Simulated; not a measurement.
Entries from a set of simulations; values are calculated unless marked as measured.

**Random rock-salt alloy of CaS and PbS (64 atoms): repeated cells from small to large**

The cell holds 64 atoms: 12 Pb, 32 S and 20 Ca. Cell: a = 11.565 Å, b = 11.565 Å, c = 11.565 Å, α = 90.0°, β = 90.0°, γ = 90.0°. It derives from CaS (rock-salt) and PbS, repeated 2×2×2. rock-salt CaS, 2 x 2 x 2 conventional cells, 12 of 32 Ca sites given to Pb at random (x = 0.375), lattice by Vegard's rule (a = 5.782 A); not relaxed, displaced by a Gaussian of 0.02 A.

| Property | Result |
| --- | --- |
| method | Kohn-Sham DFT, RPBE, PAW (set soft_2), plane waves (and 1 further level or step) |
| program | unnamed code |
| settings of one run | cutoff 420 eV, 3×3×3 k-mesh, Gaussian occupations, smearing width 0.05 eV, threads 5, outputs asked (dos, eigenvalues, forces, populations, stress), repeats 1×1×1, PAW set soft 2 |
| cost | 6 runs, 2.5 min in all on 1 × NVIDIA H100 80GB HBM3 with 5 threads of AMD EPYC 7R13 (Zen 3), shared host (the runs of this entry) |
| notes | Each time is a single run, so ratios and crossover are rough. The bases also began from different starting densities. Between filled and empty levels lie 1.89 eV (on the run’s k-points); a semilocal functional narrows such gaps, while the missing spin–orbit coupling widens them for these heavy elements, so the errors pull opposite ways. The geometry was built by rule, was displaced at random and isn’t relaxed at this level: its force components are 0.29 eV/Å r.m.s. The host structure and its lattice constant were typed by rule, without a check against the phase diagram. No spin–orbit coupling is included, so levels derived from the heavy atoms are approximate. |
| free energy per atom | -3258.6916 eV/atom |
| density | 4.631 g/cm³ |
| pressure | 4.188 GPa |
| r.m.s. force component | 0.2931 eV/Å |
| spacing of highest filled and lowest empty level | 1.893 eV |
| wall time of the 6 DFT runs | 2.5 min |

Repeating the cell at Γ samples more k-points: in plane waves the energy difference from the dense mesh goes from 16.8 meV/atom at 64 atoms to 3.38 at 512, and the force difference from 41 to 4.1 meV/Å. With plane waves, the time grows as the 1.2 power of the atom count between the two largest sizes, 64 and 512 atoms. The smaller run is short enough for fixed overheads to flatten this slope.

[Hosts, paths, dates, database ids (printed as entryN), source tags and the programs' standing remarks are cut or masked in the printed files.]
